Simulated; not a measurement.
# honeycomb SbBi monolayer: dipole of the cell against applied field, fitted and tested on a withheld row

System: honeycomb SbBi monolayer, 1 Bi and 1 Sb in the cell. Cell as run: a = 4.178, b = 4.178, c = 19.700 Å, angles 90.0, 90.0, 120.0°, 2 atoms. From the study “Honeycomb SbBi monolayer in a perpendicular field”.

Method: plane-wave DFT, PBE-D3(BJ), built-in PAW; response to a field along the normal, atoms held. Semilocal functionals give gaps that are too small, and excitons are not included.

The table, with one value held back:

```
applied field (V/Å)  dipole of the cell (e·Å)
               -0.2                   -0.1252
               -0.1                   -0.0862
                  0                   -0.0472
                0.1                   -0.0081
                0.2                    0.0311
               0.35                         ?
```

Choose a law, fit it, and give the withheld dipole of the cell (applied field = 0.35 V/Å).

**Law.** In a weak field the induced dipole is proportional to the field, so the points should lie on a straight line whose intercept is the permanent dipole. In symbols, p = c0 + c1 F, with dipole of the cell in e·Å.

**Fit.** Least squares on 5 rows: the means are -5.5511e-18 for F and -0.04712 for the value; the sums about the means are Sxx = 0.1 and Sxy = 0.03907. So c1 = Sxy/Sxx = 0.3907 and c0 = -0.04712 − c1 × (-5.5511e-18) = -0.04712.

```
applied field (V/Å)  computed       fit  computed − fit
               -0.2   -0.1252  -0.12526         0.00006
               -0.1   -0.0862  -0.08619        -0.00001
                  0   -0.0472  -0.04712        -0.00008
                0.1   -0.0081  -0.00805        -0.00005
                0.2    0.0311   0.03102         0.00008
```

The slope, 0.391 e Å²/V, is the response of the cell; times 14.40 eV Å it is a polarisability volume α of 5.63 Å³. Over the cell's area of 15.12 Å², 4πα/A = 4.68 Å, which in a slab model is d (1 − 1/ε).

**Prediction.** At applied field = 0.35 V/Å the law predicts 0.08962 e·Å. The computed value is 0.0903 e·Å, 0.00068 above the prediction (0.8 % of it). The row lies beyond the fitted rows, so this is an extrapolation. The miss is 11 times the rms residual of the fit, 0.00006.

Wall times in the study that this comes from, which may hold more runs than are used here (PBE-D3(BJ), BiSb, 2 atoms, k-mesh 12×12×1, cutoff 420 eV), all on 2 threads of Arm Neoverse N1, shared host:

| run | runs | wall time |
| --- | --- | --- |
| SCF, bands and DOS | 2 | 45 to 51 s each |
| SCF and bands | 4 | 30 to 39 s each |

[Logs are printed without paths, hosts, clocks, repeated set-up lines and the standing remarks that a program may print on its own settings, such as how far it seeks lower states.]

[Hosts, paths, dates, database ids (printed as entryN), source tags and the programs' standing remarks are cut or masked in the printed files.]

[Maps of the electrostatic potential energy from the program leave out the sawtooth potential of an applied field or a dipole correction, so their vacuum need not be flat; planar profiles and work functions include it.]
